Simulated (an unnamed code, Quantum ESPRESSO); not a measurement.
**GaN (001), rock salt: biaxial strain and the free axis**

A thin film takes the in-plane lattice of its substrate and is free along the normal. How do the free axis and the stress follow the misfit? The strained cell has c along the film normal; unstrained it is a = 2.9855 Å, b = 2.9855 Å, c = 4.2221 Å, α = 90.00°, β = 90.00°, γ = 90.00°, with 4 atoms. The symmetry of the cell is held, so distortions that would lower it, which this phase may prefer, aren't tested.

Calculated with Quantum ESPRESSO 7.5, PBEsol, GBRV 1.5 ultrasoft potentials, cutoff 680 eV, Fermi–Dirac smearing 0.02 eV, k-mesh 9×9×7, no spin polarisation, no spin-orbit coupling.

Relaxed positions at 0 %:

```csv
atom,x,y,z
Ga,0.0000,0.0000,0.0000
Ga,0.5000,0.5000,0.5000
N,0.0000,0.0000,0.5000
N,0.5000,0.5000,0.0000
```

| ε∥ (%) | a (Å) | c (Å) | ε⊥ (%) | σ (GPa, tension positive) |
| --- | --- | --- | --- | --- |
| −3 | 2.8959 | 4.3503 | 3.036 | −13.75 |
| −2 | 2.9258 | 4.3045 | 1.952 | −8.53 |
| −1 | 2.9556 | 4.2617 | 0.938 | −3.96 |
| 0 | 2.9855 | 4.2225 | 0.009 | −0.04 |
| 1 | 3.0153 | 4.1826 | −0.935 | 3.49 |
| 3 | 3.0750 | 4.1116 | −2.617 | 8.99 |

**Question.** A film of this kind shows the reflection with d = c/4 at 2θ = 96.000° (Cu Kα1, λ = 1.5406 Å). What are its in-plane strain and stress?

Least squares with y = y0 + y1 ε + y2 ε² (ε in %) gives ε⊥ = −0.014 + (−0.9404) ε + (0.0244) ε² and σ = 0.02 + (3.777) ε + (−0.265) ε² GPa. The linear terms put the ratio of free to applied strain at −0.940 and the biaxial modulus at 378 GPa.

Bragg's law gives c = 4λ/(2 sin θ) = 4.1462 Å, so ε⊥ = −1.798 %. Solving the quadratic for the root near zero gives ε∥ = 2.00 % and σ = 6.52 GPa. The run was made at +2 % and its stress is 6.47 GPa.

For a cubic crystal strained in (001), ε⊥/ε∥ = −R with R = 2C12/C11, the modulus is C11 + C12 − 2C12²/C11 = C11(1 + R/2 − R²/2), so C11 = 367 GPa and C12 = 173 GPa.

The negative ε² term means that the crystal stiffens in compression and softens in tension.

The same fit over all rows at other levels or in other programs gives the strain ratio = −0.951 with PBEsol (Quantum ESPRESSO, PseudoDojo) and −0.946 with PBEsol (unnamed code).

Measured cost of this study's runs, whether or not they are used above (PBEsol, GaN), on shared hosts:

| program | run | atoms | k-mesh | cutoff | hardware | runs | wall time |
| --- | --- | --- | --- | --- | --- | --- | --- |
| unnamed code | cell relaxation | 2 | 11×11×11 | 600 eV | 8 threads of Arm Neoverse V1 | 1 | 1.6 s |
| unnamed code | cell relaxation and bands | 4 | 9×9×7 | 600 eV | 8 threads of Arm Neoverse V1 | 7 | 2.8 to 5.4 s each |

[Logs are printed without paths, hosts, clocks, repeated set-up lines and the standing remarks that a program may print on its own settings, such as how far it seeks lower states.]
